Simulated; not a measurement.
# N on Pb(110): change of the work function, part 2 of 3

How does N on the longbridge site change the work function of Pb(110) as the layer fills?

Plane-wave DFT, LDA, built-in PAW (the session's first sound run).

So far, work function, upper face (eV): step 2 (the clean slab) 4.02; step 3 (21 atoms, coverage 0.25 ML, cell 2x2) 3.87.

### 4. Adsorbate added, k-mesh 3×5×1, coverage 0.5 ML

System of this step: Pb10N (N/Pb(110)). The cell holds 22 atoms: 20 Pb and 2 N. Its edges and angles: a = 9.900 Å, b = 7.000 Å, c = 24.980 Å, α = 90.0°, β = 90.0°, γ = 90.0°. Vacuum lies along c.

Another coverage, to see how the dipoles act on each other as their distance changes.

The input, input.yaml:

```yaml
crystal:
  lattice:
    - [9.9, 0.0, 0.0]
    - [0.0, 7.0003571338, 0.0]
    - [0.0, 0.0, 24.9804081015]
  atoms:
    - { symbol: Pb, position: [0.0, 0.0, 0.3602823446] }
    - { symbol: Pb, position: [0.25, 0.25, 0.4303408192] }
    - { symbol: Pb, position: [0.0, 0.0, 0.4909223224] }
    - { symbol: Pb, position: [0.25, 0.25, 0.565471474] }
    - { symbol: Pb, position: [0.0, 0.0, 0.6197019696] }
    - { symbol: Pb, position: [0.0, 0.5, 0.3602823446] }
    - { symbol: Pb, position: [0.25, 0.75, 0.4303408192] }
    - { symbol: Pb, position: [0.0, 0.5, 0.4909223224] }
    - { symbol: Pb, position: [0.25, 0.75, 0.565471474] }
    - { symbol: Pb, position: [0.0, 0.5, 0.6197019696] }
    - { symbol: Pb, position: [0.5, 0.0, 0.3602823446] }
    - { symbol: Pb, position: [0.75, 0.25, 0.4303408192] }
    - { symbol: Pb, position: [0.5, 0.0, 0.4909223224] }
    - { symbol: Pb, position: [0.75, 0.25, 0.565471474] }
    - { symbol: Pb, position: [0.5, 0.0, 0.6197019696] }
    - { symbol: Pb, position: [0.5, 0.5, 0.3602823446] }
    - { symbol: Pb, position: [0.75, 0.75, 0.4303408192] }
    - { symbol: Pb, position: [0.5, 0.5, 0.4909223224] }
    - { symbol: Pb, position: [0.75, 0.75, 0.565471474] }
    - { symbol: Pb, position: [0.5, 0.5, 0.6197019696] }
    - { symbol: "N", position: [0.25, 0.0, 0.6397176554] }
    - { symbol: "N", position: [0.75, 0.5, 0.6397176554] }
kpoints:
  mp_grid: { grid: [3, 5, 1] }
hamiltonian:
  xc: lda
scf:
  occupations: { method: fermi_dirac, width: 0.1 }
  convergence: { dr2_threshold: 1.0e-08 }
efield:
  axis: 3
  dipole_correction: true
  ramp_position: 0.97
  ramp_width: 0.06
relax:
  f_tol: 0.02
  max_steps: 60
  constraints: [{ sites: [0, 1, 5, 6, 10, 11, 15, 16] }]
output:
  bader: true
  dos: { projected: true, e_range: [-8, 4] }
  write_potential: true
  write_density: true
  volumetric_format: npy
```

Run with:

```console
$ dft run input.yaml --threads 8 --pin off --max-ram 12288MiB --backend cpu --events-out ev --progress --plain --runs-dir out
```

Run time: 4.7 min. Hardware: 8 threads of Intel Xeon Platinum 8175M at 2.50GHz (Skylake/Cascade Lake), shared host; peak memory 7.7 GiB; 36 min of CPU time.

Relaxation path:

| step | energy less that of the first step (eV) | largest force component (eV/Å) |
| --- | --- | --- |
| 1 | 0.0000 | 1.8338 |
| 2 | -1.1310 | 0.4557 |
| 3 | -1.4984 | 0.3688 |
| 4 | -1.5961 | 0.0793 |
| 5 | -1.5863 | 0.1503 |
| 6 | -1.6072 | 0.0200 |
| 7 | -1.6091 | 0.0162 |

Relaxation step 5 was tried and not accepted.

Forces are held to the 8 operations that the run works with; a distortion that breaks them can't arise in this run.

The atoms that moved most (Å):

| atom | dx | dy | dz | length |
| --- | --- | --- | --- | --- |
| N21 | 0.000 | 0.000 | -0.644 | 0.644 |
| N22 | 0.000 | 0.000 | -0.644 | 0.644 |
| Pb20 | 0.213 | 0.000 | 0.247 | 0.326 |
| Pb15 | -0.213 | 0.000 | 0.247 | 0.326 |
| Pb5 | 0.213 | 0.000 | 0.247 | 0.326 |
| Pb10 | -0.213 | 0.000 | 0.247 | 0.326 |
| Pb9 | 0.000 | -0.125 | -0.074 | 0.146 |
| Pb19 | 0.000 | 0.125 | -0.074 | 0.146 |

Final coordinates:

```cif
data_structure
_symmetry_space_group_name_H-M 'P 1'
_symmetry_Int_Tables_number 1
_cell_length_a 9.9000
_cell_length_b 7.0004
_cell_length_c 24.9804
_cell_angle_alpha 90.000
_cell_angle_beta 90.000
_cell_angle_gamma 90.000
_cell_volume 1731.23
loop_
_atom_site_label
_atom_site_type_symbol
_atom_site_fract_x
_atom_site_fract_y
_atom_site_fract_z
_atom_site_occupancy
Pb1 Pb 0.00000 0.00000 0.36028 1
Pb2 Pb 0.25000 0.25000 0.43034 1
Pb3 Pb 0.00570 0.00000 0.49142 1
Pb4 Pb 0.25000 0.26791 0.56249 1
Pb5 Pb 0.02148 0.00000 0.62957 1
Pb6 Pb 0.00000 0.50000 0.36028 1
Pb7 Pb 0.25000 0.75000 0.43034 1
Pb8 Pb 0.99430 0.50000 0.49142 1
Pb9 Pb 0.25000 0.73209 0.56249 1
Pb10 Pb 0.97852 0.50000 0.62957 1
Pb11 Pb 0.50000 0.00000 0.36028 1
Pb12 Pb 0.75000 0.25000 0.43034 1
Pb13 Pb 0.49430 0.00000 0.49142 1
Pb14 Pb 0.75000 0.23209 0.56249 1
Pb15 Pb 0.47852 0.00000 0.62957 1
Pb16 Pb 0.50000 0.50000 0.36028 1
Pb17 Pb 0.75000 0.75000 0.43034 1
Pb18 Pb 0.50570 0.50000 0.49142 1
Pb19 Pb 0.75000 0.76791 0.56249 1
Pb20 Pb 0.52148 0.50000 0.62957 1
N21 N 0.25000 0.00000 0.61395 1
N22 N 0.75000 0.50000 0.61395 1
```

Numbers from this step:

* energy at zero smearing: -232786.3098 eV
* work function, upper face: 3.691 eV
* work function, lower face: 3.872 eV
* dipole along the normal: 0.06938 e·Å
* step between the vacuum levels: -0.1812 eV

The density of states has structure finer than the step of the table below, so its rows give means over 0.5 eV, whole bins alone (the curve runs from -8 to 1.98 eV). Peaks (eV: height): -2.71: 39.0, -1.26: 56.4, -1.02: 35.8, -0.96: 30.2, 0.06: 31.4, 0.30: 38.7, 1.92: 28.3.

Density of states against energy, zero at the Fermi level; means over each step:

energy (eV), density of states (states/eV a cell) and a bar:
```
     -7.5       15.6 #############################
     -7.0       12.2 #######################
     -6.5        0.4 #
     -6.0        0.0 
     -5.5        0.0 
     -5.0        0.0 
     -4.5        0.0 
     -4.0        7.1 #############
     -3.5        9.5 ##################
     -3.0        9.8 ##################
     -2.5       16.1 ##############################
     -2.0       10.4 ###################
     -1.5        9.9 ###################
     -1.0       15.8 #############################
     -0.5        8.7 ################
      0.0       12.9 ########################
      0.5       16.1 ##############################
      1.0       13.3 #########################
      1.5       13.7 ##########################
```

Projected DOS per atom over height of the atomic layer and energy from the Fermi level. Layers: Pb4 Pb4 Pb4 Pb4 Pb4N2 from below.

Ten even steps from '0' (0.00 states/eV) to '9' (1.03 states/eV), each cell a mean:
```
86655
64355
85556
94567
83445
52413
75646
65433
66432
58645
36458
12335
02379
00011
00000
00000
00000
00000
00000
32534
79653
65445
```
Columns: height of the atomic layer (Å) from 9 to 15.6 (not evenly spaced); rows upwards: energy from the Fermi level (eV) from -7.96 to 1.95.

The relaxation took 7 steps and lowered the energy by 1.6 eV; the largest force on the free atoms ends at 0.016 eV/Å.

The covered face has 3.69 eV, -0.33 eV against the clean one; the bare back face has moved by -0.07 eV, a measure of how thin the slab is. The added atoms end 0.4 Å under the highest substrate atom on average, so this is no overlayer any more.

### 5. Adsorbate added, k-mesh 6×9×1, coverage 1 ML

System of this step: Pb5N (N/Pb(110)). The cell holds 6 atoms: 5 Pb and 1 N. Its edges and angles: a = 4.950 Å, b = 3.500 Å, c = 24.980 Å, α = 90.0°, β = 90.0°, γ = 90.0°. Vacuum lies along c.

input.yaml, the sections that differ from step 4:

```yaml
crystal:
  lattice:
    - [4.95, 0.0, 0.0]
    - [0.0, 3.5001785669, 0.0]
    - [0.0, 0.0, 24.9804081015]
  atoms:
    - { symbol: Pb, position: [0.0, 0.0, 0.3602823446] }
    - { symbol: Pb, position: [0.5, 0.5, 0.4303408192] }
    - { symbol: Pb, position: [0.0, 0.0, 0.4909223224] }
    - { symbol: Pb, position: [0.5, 0.5, 0.565471474] }
    - { symbol: Pb, position: [0.0, 0.0, 0.6197019696] }
    - { symbol: "N", position: [0.5, 0.0, 0.6397176554] }
kpoints:
  mp_grid: { grid: [6, 9, 1] }
relax:
  f_tol: 0.02
  max_steps: 60
  constraints: [{ sites: [0, 1] }]
output:
  bader: true
  write_potential: true
  write_density: true
  volumetric_format: npy
# hamiltonian, scf, efield: as in step 4
```

Run time: 42 s. Hardware: 8 threads; peak memory 1.2 GiB; 5.2 min of CPU time.

The steps of the relaxation:

| step | energy less that of the first step (eV) | largest force component (eV/Å) |
| --- | --- | --- |
| 1 | 0.0000 | 2.2147 |
| 2 | -0.5520 | 0.7570 |
| 3 | -0.6855 | 0.3706 |
| 4 | -0.7453 | 0.1053 |
| 5 | -0.7478 | 0.0394 |
| 6 | -0.7481 | 0.0139 |

The run keeps the 4 symmetry operations that it works with, so distortions that break them were not tested.

The atoms that moved most (Å):

| atom | dx | dy | dz | length |
| --- | --- | --- | --- | --- |
| Pb5 | 0.000 | 0.000 | 0.573 | 0.573 |
| N6 | 0.000 | 0.000 | -0.415 | 0.415 |
| Pb4 | 0.000 | 0.000 | 0.054 | 0.054 |
| Pb3 | 0.000 | 0.000 | 0.013 | 0.013 |

Final coordinates:

```xyz
6
Lattice="4.9500 0.0000 0.0000 0.0000 3.5002 0.0000 0.0000 0.0000 24.9804" Properties=species:S:1:pos:R:3
Pb    0.0000    0.0000    9.0000
Pb    2.4750    1.7501   10.7501
Pb    0.0000    0.0000   12.2761
Pb    2.4750    1.7501   14.1795
Pb    0.0000    0.0000   16.0534
N     2.4750    0.0000   15.5658
```

Running mean over 1.75 Å of the planar mean; the ramp of the sawtooth is left out. The electron's electrostatic potential energy less the Fermi level by z:

z (Å), electron's electrostatic potential energy less the Fermi level (eV) and a bar from the least value:
```
      3.5       3.97 ##############################
      4.0       3.97 ##############################
      4.5       3.97 ##############################
      5.0       3.97 ##############################
      5.5       3.96 ##############################
      6.0       3.94 ##############################
      6.5       3.86 #############################
      7.0       3.56 #############################
      7.5       2.44 #########################
      8.0       0.02 ###################
      8.5      -2.62 ###########
      9.0      -4.50 ######
      9.5      -5.08 ####
     10.0      -5.26 ###
     10.5      -5.52 ###
     11.0      -6.19 #
     11.5      -6.44 
     12.0      -6.18 #
     12.5      -5.12 ####
     13.0      -4.47 ######
     13.5      -4.35 ######
     14.0      -4.65 #####
     14.5      -5.24 ###
     15.0      -6.19 #
     15.5      -6.40 
     16.0      -5.92 #
     16.5      -3.34 #########
     17.0      -0.01 ##################
     17.5       2.45 #########################
     18.0       3.64 #############################
     18.5       3.93 ##############################
     19.0       4.01 ##############################
     19.5       4.03 ##############################
     20.0       4.03 ##############################
     20.5       4.03 ##############################
     21.0       4.04 ##############################
     21.5       4.04 ##############################
```

The relaxation took 6 steps and lowered the energy by 0.75 eV; the largest force on the free atoms ends at 0.014 eV/Å.

The covered face has 4.04 eV, +0.02 eV against the clean one; the bare back face has moved by +0.03 eV, a measure of how thin the slab is. The added atoms end 0.5 Å under the highest substrate atom on average, so this is no overlayer any more.

### 6. Work function against coverage

This step: plane-wave DFT, LDA, built-in PAW; work function against coverage.

The runs are now put side by side.

Numbers from this step:

| Property | Result |
| --- | --- |
| work function of the clean face | 4.016 eV |
| largest change of the work function | -0.3252 eV |

Table of work function of the covered face by coverage:

| coverage (adsorbates/nm²) | work function of the covered face (eV) |
| --- | --- |
| 0.00 | 4.02 |
| 1.44 | 3.87 |
| 2.89 | 3.69 |
| 5.77 | 4.04 |

The dipole per adsorbate comes from the change of the cell's dipole. Coverage, by row:

| coverage (1/nm²) | coverage (ML) | work function (eV) | change (eV) | dipole per adsorbate, positive end outwards (debye) | mean height of the added atoms over the highest substrate atom (Å) |
| --- | --- | --- | --- | --- | --- |
| 1.443 | 0.25 | 3.874 | -0.1419 | 0.184 | -0.3445 |
| 2.886 | 0.5 | 3.691 | -0.3252 | 0.234 | -0.3902 |
| 5.772 | 1 | 4.036 | 0.01934 | 0.006 | -0.4877 |

### 7. The 0.25 ML cell at another level of theory, cutoff 420 eV, functional PBE

This step: plane-wave DFT, PBE, built-in PAW.

System of this step: Pb20N (N/Pb(110)). The cell holds 21 atoms: 20 Pb and 1 N. Cell: a = 9.900 Å, b = 7.000 Å, c = 24.980 Å, α = 90.0°, β = 90.0°, γ = 90.0°. Vacuum lies along c.

The geometry is kept and the functional is PBE.

The input, input.yaml:

```yaml
crystal:
  lattice:
    - [9.9, 0.0, 0.0]
    - [0.0, 7.0003571338, 0.0]
    - [0.0, 0.0, 24.9804081015]
  atoms:
    - { symbol: Pb, position: [0.0, 0.0, 0.3602823446] }
    - { symbol: Pb, position: [0.25, 0.25, 0.4303408192] }
    - { symbol: Pb, position: [-0.0027748152, 0.0, 0.4918607689] }
    - { symbol: Pb, position: [0.25, 0.2723139077, 0.5638091803] }
    - { symbol: Pb, position: [0.0204890701, 0.0, 0.6267832766] }
    - { symbol: Pb, position: [0.0, 0.5, 0.3602823446] }
    - { symbol: Pb, position: [0.25, 0.75, 0.4303408192] }
    - { symbol: Pb, position: [-0.0090887737, 0.5, 0.4918756984] }
    - { symbol: Pb, position: [0.25, 0.7276860923, 0.5638091803] }
    - { symbol: Pb, position: [-0.0098093477, 0.5, 0.6218637754] }
    - { symbol: Pb, position: [0.5, 0.0, 0.3602823446] }
    - { symbol: Pb, position: [0.75, 0.25, 0.4303408192] }
    - { symbol: Pb, position: [0.5027748152, 0.0, 0.4918607689] }
    - { symbol: Pb, position: [0.75, 0.250434037, 0.564904184] }
    - { symbol: Pb, position: [0.4795109299, 0.0, 0.6267832766] }
    - { symbol: Pb, position: [0.5, 0.5, 0.3602823446] }
    - { symbol: Pb, position: [0.75, 0.75, 0.4303408192] }
    - { symbol: Pb, position: [0.5090887737, 0.5, 0.4918756984] }
    - { symbol: Pb, position: [0.75, 0.749565963, 0.564904184] }
    - { symbol: Pb, position: [0.5098093477, 0.5, 0.6218637754] }
    - { symbol: "N", position: [0.25, 0.0, 0.6129921077] }
kpoints:
  mp_grid: { grid: [3, 5, 1] }
hamiltonian:
  xc: pbe
scf:
  occupations: { method: fermi_dirac, width: 0.1 }
  convergence: { dr2_threshold: 1.0e-08 }
efield:
  axis: 3
  dipole_correction: true
  ramp_position: 0.97
  ramp_width: 0.06
output:
  write_potential: true
  write_density: true
  volumetric_format: npy
```

The job ended after 50 s (8 threads; peak memory 7.2 GiB; 6.4 min of CPU time).

Numbers from this step:

```
energy at zero smearing        : -238506.8183 eV
work function, upper face      : 3.561 eV
work function, lower face      : 3.600 eV
dipole along the normal        : 0.01496 e·Å
step between the vacuum levels : -0.03907 eV
```

The work function comes to 3.56 eV, -0.31 eV from the first level.

### 8. The 0.25 ML cell at another level of theory, cutoff 420 eV, functional revpbe

This step: plane-wave DFT, revPBE, built-in PAW.

The geometry is kept and the functional is revPBE.

input.yaml: that of step 7 with these lines changed.

```diff
@@ -30,3 +30,3 @@
 hamiltonian:
-  xc: pbe
+  xc: revpbe
 scf:
```

The job ended after 48 s (8 threads; peak memory 7.2 GiB; 6.1 min of CPU time).

This step gave:

| Item | Value |
| --- | --- |
| energy at zero smearing | -238725.5644 eV |
| work function, upper face | 3.425 eV |
| work function, lower face | 3.467 eV |
| dipole along the normal | 0.01596 e·Å |
| step between the vacuum levels | -0.04166 eV |

The work function comes to 3.43 eV, -0.45 eV from the first level.

### 9. The 0.25 ML cell at another level of theory, cutoff 1240 eV, functional PBE

This step: plane-wave DFT, PBE, norm-conserving.

The geometry is kept and the functional is PBE; other changes against the main runs: norm-conserving files and cutoff 420 → 1240.

input.yaml: that of step 8 with these lines changed.

```diff
@@ -30,3 +30,4 @@
 hamiltonian:
-  xc: revpbe
+  xc: pbe
+  pseudopotentials: { kind: nc }
 scf:
```

It took 8.2 min on 8 threads; peak memory 9.8 GiB; 58 min of CPU time.

The work function comes to 3.56 eV, -0.32 eV from the first level.

### 10. The 0.25 ML cell at another level of theory, cutoff 420 eV, functional PBEsol

This step: plane-wave DFT, PBEsol, built-in PAW.

The geometry is kept and the functional is PBEsol.

input.yaml: that of step 9 with these lines changed.

```diff
@@ -30,4 +30,3 @@
 hamiltonian:
-  xc: pbe
-  pseudopotentials: { kind: nc }
+  xc: pbesol
 scf:
```

Elapsed: 52 s, on 8 threads; peak memory 7.2 GiB; 6.6 min of CPU time.

The work function comes to 3.64 eV, -0.23 eV from the first level.

### 11. Comparing the runs

Times are for 8 threads of Intel Xeon Platinum 8175M at 2.50GHz (Skylake/Cascade Lake), shared host. The series side by side:

| no. | functional | work function, upper face (eV) | dipole along the normal (e·Å) | time | memory (GiB) |
| --- | --- | --- | --- | --- | --- |
| 1 | pbe | 3.561 | 0.01496 | 50 s | 7.2 |
| 2 | revpbe | 3.425 | 0.01596 | 48 s | 7.2 |
| 3 | pbe | 3.558 | 0.01507 | 8.2 min | 9.8 |
| 4 | pbesol | 3.642 | 0.01261 | 52 s | 7.2 |

(Continued in part 3 of 3.)

[Logs are printed without paths, hosts, clocks, repeated set-up lines and the standing remarks that a program may print on its own settings, such as how far it seeks lower states.]

[Hosts, paths, dates, database ids (printed as entryN), source tags and the programs' standing remarks are cut or masked in the printed files.]

[Maps of the electrostatic potential energy from the program leave out the sawtooth potential of an applied field or a dipole correction, so their vacuum need not be flat; planar profiles and work functions include it.]

[The density of states shown here was stored with 400 of the rows of the run's finer table, so its peaks can read low, often by over a quarter, or be missed, and its means over a window can be off by a tenth or more.]
